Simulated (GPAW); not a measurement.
# Ni K-edge XANES of Ni2H (P-3m1), part 2 of 3

What does one-electron theory with a core hole give for the Ni K edge of Ni2H (P-3m1)?

GPAW 26.7.0; X-ray absorption from dipole matrix elements to empty bands, plane-wave PAW LDA.

So far. Step 2 (Ground state of the crystal): The mesh shows no gap, so the system is treated as a metal and the core electron is put at the Fermi level (neutral cell). Step 3 (Spectrum without a core hole, Ni atom 1): Main maxima below 30 eV (height): 2.2 eV (0.54), 9.1 eV (1.17), 13.1 eV (1.50), 17.1 eV (1.55) and 19.9 eV (1.55). A K edge sees empty p states, which here mix into the lowest empty bands, so that weight starts at the zero.

**5. Spectrum with XCH, Ni atom 1**

The holes are 6.3 Å apart. In GPAW the data set carries the hole's charge, so charge=0 means a charged cell and charge=-1 a neutral one. The excited electron is kept in the cell, where it fills the lowest empty states and screens the hole. After the field has converged, empty bands are computed with the density fixed and the dipole matrix elements are summed.

xas.py reads:

```python
import numpy as np
from ase import Atoms
from ase.parallel import parprint, paropen
from gpaw import GPAW, PW, FermiDirac, Mixer, MixerDif, setup_paths
from gpaw.test import gen
setup_paths.insert(0, '.')
gen('Ni', name='fch1s', xcname='LDA', corehole=(1, 0, 1), write_xml=True)
from gpaw.mpi import world
world.barrier()

atoms = Atoms('Ni16H8',
    cell=[[-3.9645, 2.28890514, 4.308],
     [3.9645, -2.28890514, 4.308],
     [2.643, 4.57781028, -4.308]],
    scaled_positions=[[0.42516667, 0.59183333, 0.25],
     [0.92516667, 0.09183333, 0.25],
     [0.30016667, 0.96683333, 0.5],
     [0.80016667, 0.46683333, 0.5],
     [0.67516667, 0.84183333, 0.75],
     [0.17516667, 0.34183333, 0.75],
     [0.05016667, 0.71683333, 0],
     [0.55016667, 0.21683333, 0],
     [0.32483333, 0.15816667, 0.25],
     [0.82483333, 0.65816667, 0.25],
     [0.19983333, 0.53316667, 0.5],
     [0.69983333, 0.03316667, 0.5],
     [0.57483333, 0.40816667, 0.75],
     [0.07483333, 0.90816667, 0.75],
     [0.94983333, 0.28316667, 0],
     [0.44983333, 0.78316667, 0],
     [0, 0, 0],
     [0.5, 0.5, 0],
     [0.875, 0.375, 0.25],
     [0.375, 0.875, 0.25],
     [0.25, 0.25, 0.5],
     [0.75, 0.75, 0.5],
     [0.625, 0.125, 0.75],
     [0.125, 0.625, 0.75]],
    magmoms=[2.0, 2.0, 2.0, 2.0, 2.0, 2.0, 2.0, 2.0, 2.0, 2.0, 2.0, 2.0, 2.0, 2.0, 2.0, 2.0, 0.0, 0.0, 0.0, 0.0, 0.0, 0.0, 0.0, 0.0],
    pbc=True)
atoms.calc = calc = GPAW(legacy_gpaw=True, mode=PW(430), xc='LDA', setups={0: 'fch1s'},
    kpts={'size': (3, 3, 3), 'gamma': True}, occupations=FermiDirac(0.1),
    charge=-1, mixer=MixerDif(0.05, 8, 50), maxiter=150,
    convergence={'density': 0.0001}, txt='scf.txt')
energy = atoms.get_potential_energy() + calc.get_reference_energy()
ef = calc.get_fermi_level()
out = dict(energy=energy, fermi=ef, forces=atoms.get_forces().tolist(), magmoms=atoms.get_magnetic_moments().tolist())
parprint(f'all-electron energy {energy:.4f} eV, Fermi level {ef:.4f} eV')
ev = np.array([[calc.get_eigenvalues(k, s) for k in range(len(calc.get_ibz_k_points()))] for s in range(calc.get_number_of_spins())])
out['homo'], out['lumo'], out['counts'] = ev[ev < ef].max(), ev[ev > ef].min(), sorted(set((ev < ef).sum((0, 2)).tolist()))
out['filled'] = (ev[:, 0] < ef).sum(1).tolist()

from ase.units import Ha
from gpaw.xas import dipole_matrix_elements
nb = int(calc.get_number_of_electrons() / 2) + 207
top, nb = nb, nb + 8 + nb // 12
nscf = calc.fixed_density(kpts={'size': (3, 3, 3), 'gamma': True}, nbands=nb,
    convergence={'bands': top, 'eigenstates': 1e-5}, maxiter=60, txt='nscf.txt')
cell = atoms.cell.array
ops = [cell.T @ U.T @ np.linalg.inv(cell.T) for U in nscf.wfs.kd.symmetry.op_scc]
E = np.arange(-6, 34, 0.1)
fwhm = np.interp(E, [4, 25], [1.44, 3.5])
Y, X, zero, highest = 0, 0, 1e9, 1e9
for spin in range(nscf.get_number_of_spins()):
    wfs = nscf.wfs
    A = dipole_matrix_elements(wfs.setups[0])
    eps = np.zeros((wfs.kd.nibzkpts, nb))
    d = np.zeros((3, A.shape[1], wfs.kd.nibzkpts, nb), complex)
    for kpt in wfs.kpt_u:
        if kpt.s == spin and 0 in kpt.P_ani:
            eps[kpt.k] = kpt.eps_n * Ha
            d[:, :, kpt.k] = (kpt.weight * wfs.nspins / 2) ** 0.5 * np.inner(A, kpt.P_ani[0])
    world.sum(eps)
    world.sum(d)
    T = np.einsum('amkn,bmkn->abkn', d, d.conj()).real
    T = sum(np.einsum('ai,ijkn,bj->abkn', R, T, R) for R in ops) / len(ops)
    empty = eps > ef
    zero, highest = min(zero, eps[empty].min()), min(highest, eps[:, top - 1].min())
    lines = [(eps, T, empty)] if spin == 0 else lines + [(eps, T, empty)]
for eps, T, empty in lines:
    f = np.einsum('aakn->akn', T).reshape(3, -1)
    x = eps.ravel() - zero
    w = np.interp(x, E, fwhm) / 2.35482
    g = np.exp(-0.5 * ((E[:, None] - x) / w) ** 2) / (w * (2 * np.pi) ** 0.5)
    Y = Y + (f * empty.ravel()) @ g.T
    X = X + (f * ~empty.ravel()) @ g.T
out.update(E=E.round(2).tolist(), xas=Y.tolist(), xes=X.tolist(), zero=zero, valid=highest - zero, nk=len(eps), nb=nb)
for i in range(0, len(E), 10):
    parprint(f'{E[i]:7.2f}', *(f'{v:10.3e}' for v in Y[:, i]))
import json
with paropen('out.json', 'w') as f:
    json.dump(out, f)
```

The run is started by

```
$ OMP_NUM_THREADS=1 mpirun -n 4 gpaw python xas.py
```

Numbers of over 12 decimals in the logs are rounded to 6 here.

The program printed:

```text
Input parameters:
  charge: -1
  convergence: {density: 0.0001}
  kpts: {gamma: True,
         size: (3, 3, 3)}
  maxiter: 150
  mixer: {backend: pulay,
          beta: 0.05,
          method: difference,
          nmaxold: 8,
          weight: 50}
  mode: {ecut: 430.0,
         name: pw}
  occupations: {fixmagmom: False,
                name: fermi-dirac,
                width: 0.1}
  setups: {0: fch1s}

Initialize ...

[... PAW data sets ...]

Reference energy: -652550.177937  # eV

Spin-polarized calculation.
Initial magnetic moment: 32.000000

[... convergence settings ...]
Symmetries present (total): 1
  [... symmetry matrices ...]

27 k-points: 3 x 3 x 3 Monkhorst-Pack grid
14 k-points in the irreducible part of the Brillouin zone
       k-points in crystal coordinates                weights
   0:     0.00000000    0.00000000    0.00000000          1/27
   1:     0.00000000    0.00000000    0.33333333          2/27
   2:     0.00000000    0.33333333   -0.33333333          2/27
   3:     0.00000000    0.33333333    0.00000000          2/27
   4:     0.00000000    0.33333333    0.33333333          2/27
   5:     0.33333333   -0.33333333   -0.33333333          2/27
   6:     0.33333333   -0.33333333    0.00000000          2/27
   7:     0.33333333   -0.33333333    0.33333333          2/27
   8:     0.33333333    0.00000000   -0.33333333          2/27
   9:     0.33333333    0.00000000    0.00000000          2/27
          ...
  13:     0.33333333    0.33333333    0.33333333          2/27

Wave functions: Plane wave expansion
  Cutoff energy: 430.000 eV
  Number of coefficients (min, max): 4200, 4228
  Pulay-stress correction: 0.000000 eV/Ang^3 (de/decut=0.000000)
  Using FFTW library
  Wavefunction extrapolation:
    Improved wavefunction reuse through dual PAW basis

Occupation numbers: Fermi-Dirac:
  width: 0.1000  # eV

Eigensolver
   Davidson(niter=2)

Densities:
  Coarse grid: 32*32*35 grid
  Fine grid: 64*64*70 grid
  Total Charge: 0.000000

Density mixing:
  Method: difference
  Backend: pulay
  Linear mixing parameter: 0.05
  old densities: 8
  Width of damping distribution: 1.1
  Damping of long wavelength oscillations: 50

[... Hamiltonian set-up ...]
Number of atoms: 24
Number of atomic orbitals: 200
Number of bands in calculation: 183
Number of valence electrons: 265
Bands to converge: occupied

... initialized

Initializing position-dependent things.

Density initialized from atomic densities
Creating initial wave functions:
  183 bands from LCAO basis set

         Ni  H Ni  H
          Ni    NNi    Ni
              H      H
            Ni    Ni    Ni
             Ni  H  Ni
               Ni     Ni    Ni
                   H     H
              H        Ni

Atomic positions and initial magnetic moments

Positions:
   0 Ni     1.321500    0.762968    3.304236    ( 0.0000,  0.0000,  2.0000)
   1 Ni    -2.643000    3.051874    3.304236    ( 0.0000,  0.0000,  2.0000)
   2 Ni     3.964500    0.762968    3.304236    ( 0.0000,  0.0000,  2.0000)
   3 Ni    -0.000000    3.051874    3.304236    ( 0.0000,  0.0000,  2.0000)
   4 Ni     2.643000    3.051874    3.304236    ( 0.0000,  0.0000,  2.0000)
   5 Ni     2.643000    3.051874   -1.003764    ( 0.0000,  0.0000,  2.0000)
   6 Ni     2.643000   -1.525937    3.304236    ( 0.0000,  0.0000,  2.0000)
[...]
21 H      1.321500    2.288905    4.308000    ( 0.0000,  0.0000,  0.0000)
  22 H     -0.000000    4.577810    0.000000    ( 0.0000,  0.0000,  0.0000)
  23 H      3.964500    2.288905    0.000000    ( 0.0000,  0.0000,  0.0000)

Unit cell:
           periodic     x           y           z      points  spacing
  1. axis:    yes   -3.964500    2.288905    4.308000    32     0.1686
  2. axis:    yes    3.964500   -2.288905    4.308000    32     0.1686
  3. axis:    yes    2.643000    4.577810   -4.308000    35     0.1510

[...]
Local magnetic moments:
   0 Ni ( 0.000000,  0.000000, -0.009786)
   1 Ni ( 0.000000,  0.000000,  0.127271)
   2 Ni ( 0.000000,  0.000000,  0.113244)
   3 Ni ( 0.000000,  0.000000,  0.114482)
   4 Ni ( 0.000000,  0.000000,  0.111754)
   5 Ni ( 0.000000,  0.000000,  0.111756)
   6 Ni ( 0.000000,  0.000000,  0.113244)
[...]
13 Ni ( 0.000000,  0.000000,  0.120656)
  14 Ni ( 0.000000,  0.000000,  0.117635)
  15 Ni ( 0.000000,  0.000000,  0.104945)
  16 H  ( 0.000000,  0.000000, -0.000526)
  17 H  ( 0.000000,  0.000000, -0.000276)
  18 H  ( 0.000000,  0.000000, -0.000503)
  19 H  ( 0.000000,  0.000000, -0.000231)
  20 H  ( 0.000000,  0.000000, -0.000526)
  21 H  ( 0.000000,  0.000000, -0.000276)
  22 H  ( 0.000000,  0.000000, -0.000441)
  23 H  ( 0.000000,  0.000000, -0.000441)

Energy contributions relative to reference atoms: (reference = -652550.177937)

Kinetic:       +139.536256
Potential:     -113.286112
External:        +0.000000
XC:            -231.902442
Entropy (-ST):   -0.962525
Local:           +0.959936
SIC:             +0.000000
--------------------------
Free energy:   -205.654887
Extrapolated:  -205.173625

Spin contamination: 1.096727 electrons
Showing only first 2 kpts
                      Up                     Down
 Kpt  Band  Eigenvalues  Occupancy  Eigenvalues  Occupancy
  0   130      6.60749    0.85249      6.72525    0.64030
  0   131      6.64515    0.79862      6.75915    0.55914
  0   132      6.65938    0.77477      6.77912    0.50949
  0   133      6.67399    0.74824      6.78995    0.48243

  1   130      6.49952    0.94448      6.62292    0.83202
  1   131      6.51969    0.93291      6.64281    0.80236
  1   132      6.55008    0.91120      6.66936    0.75686
  1   133      6.59442    0.86818      6.70915    0.67649

Fermi level: 6.78292

No gap
No difference between direct/indirect transitions

Forces in eV/Ang:
  0 Ni    0.00551   -0.00319   -1.51137
  1 Ni    0.00046   -0.00026   -1.03237
  2 Ni    0.08849   -0.02325   -0.99819
  3 Ni   -0.01490    0.07657   -1.00262
  4 Ni    0.01592    0.06803   -0.99478
  5 Ni   -0.05096   -0.04781   -0.99479
  6 Ni    0.06437   -0.06502   -0.99819
[...]
21 H     0.00557    0.24053    0.16961
 22 H    -0.01650   -0.01407   -0.00593
 23 H     0.00394    0.02132   -0.00594
Scalar-relativistic atomic LDA calculation for Ni (Nickel, Z=28)
Core hole in 1s state (1s occupation: 1.0)
600 radial gridpoints.
|------------------------------------------------|
|------------------------------------------------|
[... the atom generator's iteration count ...]

Energy contributions:
-------------------------
Kinetic:    +1223.879998
XC:           -53.069850
Potential:  -2381.487479
-------------------------
Total:      -1210.677332

state      eigenvalue         ekin         rmax
-----------------------------------------------
1s^1.0 :  -313.251645   396.006150        0.035
2s^2.0 :   -38.906168    76.597504        0.200
2p^6.0 :   -34.441347    76.049442        0.159
3s^2.0 :    -4.869961    17.150216        0.620
3p^6.0 :    -3.433483    15.489639        0.618
3d^8.0 :    -0.952222    10.900287        0.583
4s^2.0 :    -0.570148     1.970813        1.987
4p^0.0 :    -0.336120     1.272665        2.418
-----------------------------------------------
(units: Bohr and Hartree)

Generating PAW setup
Kinetic energy of the core from tauc = 1048.795935
Cutoffs:
rc(s)=2.200
rc(p)=2.280
rc(d)=2.150
rc(vbar)=2.220
rc(comp)=2.180
rc(nct)=2.280

Kinetic energy of the core states: 1039.798244
Charge: 1.0
Core electrons: 11.0
Valence electrons: 16.0
Pseudo-core charge: 0.029719
Shape function alpha=2.104
Pseudo-electron charge 3.652668
state    eigenvalue         norm
--------------------------------
4s(2) :    -0.570148     1.118509
*s    :     0.429852
3p(6) :    -3.433483     0.035119
4p(0) :    -0.336120     1.018635
3d(8) :    -0.952222     0.146902
*d    :     0.047778
--------------------------------

Diagonalizing with gridspacing h=0.050

state   all-electron     PAW
-------------------------------
4s:      -0.570148    -0.570533
3p:      -3.433483    -3.434132
3d:      -0.952222    -0.952912
*f:                   -0.019534
-------------------------------
all-electron energy -652755.3516 eV, Fermi level 6.7829 eV
  -6.00  8.310e-30  8.001e-30  7.672e-30
  -5.00  2.388e-23  2.271e-23  2.240e-23
  -4.00  4.864e-18  4.596e-18  4.654e-18
  -3.00  7.098e-14  6.731e-14  6.962e-14
  -2.00  7.633e-11  7.394e-11  7.706e-11
  -1.00  6.656e-09  6.718e-09  6.897e-09
  -0.00  6.438e-08  6.536e-08  6.785e-08
[...]
31.00  2.512e-07  2.603e-07  3.415e-07
  32.00  2.546e-07  2.651e-07  3.477e-07
  33.00  2.750e-07  2.780e-07  3.295e-07
[key lines of the parts left out:]
Converged after 32 iterations.
Dipole moment: (-0.010094, -0.064975, 0.041758) |e|*Ang
```

It took 15 min on 4 MPI ranks of Arm Neoverse V2, shared host; peak memory 1.2 GiB.

The Ni K spectrum, Ni atom 1, excited-electron core hole (neutral cell) (energy from the lowest empty level; intensity scaled to a mean of 1 over the first 20 eV; polarised curves are means over the symmetry-equivalent atoms):

```
E (eV)  isotropic  ε ⊥ c  ε ∥ c
 -2.00       0.00   0.00   0.00
 -1.25       0.01   0.01   0.01
 -0.50       0.08   0.08   0.08
  0.25       0.25   0.25   0.26
  1.00       0.40   0.38   0.44
  1.75       0.48   0.47   0.49
  2.50       0.53   0.57   0.46
  3.25       0.40   0.42   0.36
  4.00       0.36   0.36   0.37
  4.75       0.49   0.49   0.48
  5.50       0.62   0.64   0.59
  6.25       0.69   0.69   0.70
  7.00       0.77   0.72   0.87
  7.75       0.88   0.80   1.05
  8.50       0.94   0.89   1.04
  9.25       1.00   1.01   0.99
 10.00       1.08   1.11   1.03
 10.75       1.15   1.19   1.08
 11.50       1.24   1.30   1.14
 12.25       1.34   1.41   1.21
 13.00       1.39   1.47   1.23
 13.75       1.40   1.48   1.25
 14.50       1.42   1.44   1.37
 15.25       1.45   1.38   1.57
 16.00       1.48   1.35   1.74
 16.75       1.49   1.37   1.74
 17.50       1.47   1.40   1.59
 18.25       1.42   1.41   1.42
 19.00       1.39   1.41   1.34
 19.75       1.37   1.39   1.32
 20.50       1.32   1.35   1.26
 21.25       1.23   1.28   1.12
 22.00       1.12   1.19   0.98
 22.75       1.02   1.08   0.89
 23.50       0.93   0.98   0.83
 24.25       0.86   0.90   0.79
 25.00       0.81   0.84   0.77
 25.75       0.79   0.80   0.77
 26.50       0.79   0.79   0.79
 27.25       0.80   0.79   0.82
 28.00       0.81   0.80   0.85
 28.75       0.82   0.79   0.87
 29.50       0.81   0.77   0.90
 30.25       0.81   0.75   0.94
 31.00       0.82   0.74   0.98
 31.75       0.83   0.74   1.00
```

Main maxima below 30 eV (height): 2.4 eV (0.53) and 16.7 eV (1.49). 

The total-energy difference is 8311.25 eV.

**6. Reference energy of the supercell**

The cell and mesh change for the next run, so it gets a reference energy of its own.

scf.py reads:

```python
import numpy as np
from ase import Atoms
from ase.parallel import parprint, paropen
from gpaw import GPAW, PW, FermiDirac, Mixer, MixerDif, setup_paths
from gpaw.test import gen
setup_paths.insert(0, '.')
gen('Ni', name='nch1s', xcname='LDA', corehole=(1, 0, 0), write_xml=True)
from gpaw.mpi import world
world.barrier()

atoms = Atoms('Ni4H2',
    cell=[[1.3215, -2.28890514, 0],
     [-1.3215, -2.28890514, 0],
     [0, 0, -8.616]],
    scaled_positions=[[0.33333333, 0.33333333, 0.6165],
     [0.33333333, 0.33333333, 0.1165],
     [0.66666667, 0.66666667, 0.8835],
     [0.66666667, 0.66666667, 0.3835],
     [0, 0, 0],
     [0, 0, 0.5]],
    magmoms=[2.0, 2.0, 2.0, 2.0, 0.0, 0.0],
    pbc=True)
atoms.calc = calc = GPAW(legacy_gpaw=True, mode=PW(430), xc='LDA', setups={0: 'nch1s'},
    kpts={'size': (7, 7, 2), 'gamma': True}, occupations=FermiDirac(0.1),
    charge=0, mixer=MixerDif(0.05, 8, 50), maxiter=150,
    convergence={'density': 0.0001}, txt='scf.txt')
energy = atoms.get_potential_energy() + calc.get_reference_energy()
ef = calc.get_fermi_level()
out = dict(energy=energy, fermi=ef, forces=atoms.get_forces().tolist(), magmoms=atoms.get_magnetic_moments().tolist())
parprint(f'all-electron energy {energy:.4f} eV, Fermi level {ef:.4f} eV')
ev = np.array([[calc.get_eigenvalues(k, s) for k in range(len(calc.get_ibz_k_points()))] for s in range(calc.get_number_of_spins())])
out['homo'], out['lumo'], out['counts'] = ev[ev < ef].max(), ev[ev > ef].min(), sorted(set((ev < ef).sum((0, 2)).tolist()))
out['filled'] = (ev[:, 0] < ef).sum(1).tolist()
import json
with paropen('out.json', 'w') as f:
    json.dump(out, f)
```

The run is started by

```
$ OMP_NUM_THREADS=1 mpirun -n 4 gpaw python scf.py
```

The program printed:

```text
Input parameters:
  convergence: {density: 0.0001}
  kpts: {gamma: True,
         size: (7, 7, 2)}
  maxiter: 150
  mixer: {backend: pulay,
          beta: 0.05,
          method: difference,
          nmaxold: 8,
          weight: 50}
  mode: {ecut: 430.0,
         name: pw}
  occupations: {fixmagmom: False,
                name: fermi-dirac,
                width: 0.1}
  setups: {0: nch1s}

Initialize ...

[...]
*s    :     0.784720
3p(6) :    -2.618967     0.052480
4p(0) :    -0.049170     1.003908
3d(8) :    -0.335915     0.225674
*d    :     0.664085
--------------------------------

Diagonalizing with gridspacing h=0.050

state   all-electron     PAW
-------------------------------
4s:      -0.215280    -0.215531
3p:      -2.618967    -2.619713
3d:      -0.335915    -0.336667
*f:                    0.071842
-------------------------------
all-electron energy -165266.6449 eV, Fermi level 6.8027 eV
[key lines of the parts left out:]
Converged after 16 iterations.
Dipole moment: (0.000000, -0.000005, 0.000345) |e|*Ang
Free energy:    -40.138335
Fermi level: 6.80268
```

Elapsed: 22 s, on 4 MPI ranks; peak memory 0.26 GiB.

[end of part 2 of 3]

[Banner, clock and machine lines of the logs are left out without a mark of their own.]

[Logs are printed without paths, hosts, clocks, repeated set-up lines and the standing remarks that a program may print on its own settings, such as how far it seeks lower states.]

[Hosts, paths, dates, database ids (printed as entryN), source tags and the programs' standing remarks are cut or masked in the printed files.]

[Lists of maxima count a maximum above −3 eV only where it reaches 4 % of the highest in the window and stands out from its surroundings by 2 % of it (1.5 % where it reaches 55 %); shoulders and weaker maxima are passed over, and of the rest the first, up to two pre-edge ones and the few strongest are named.]
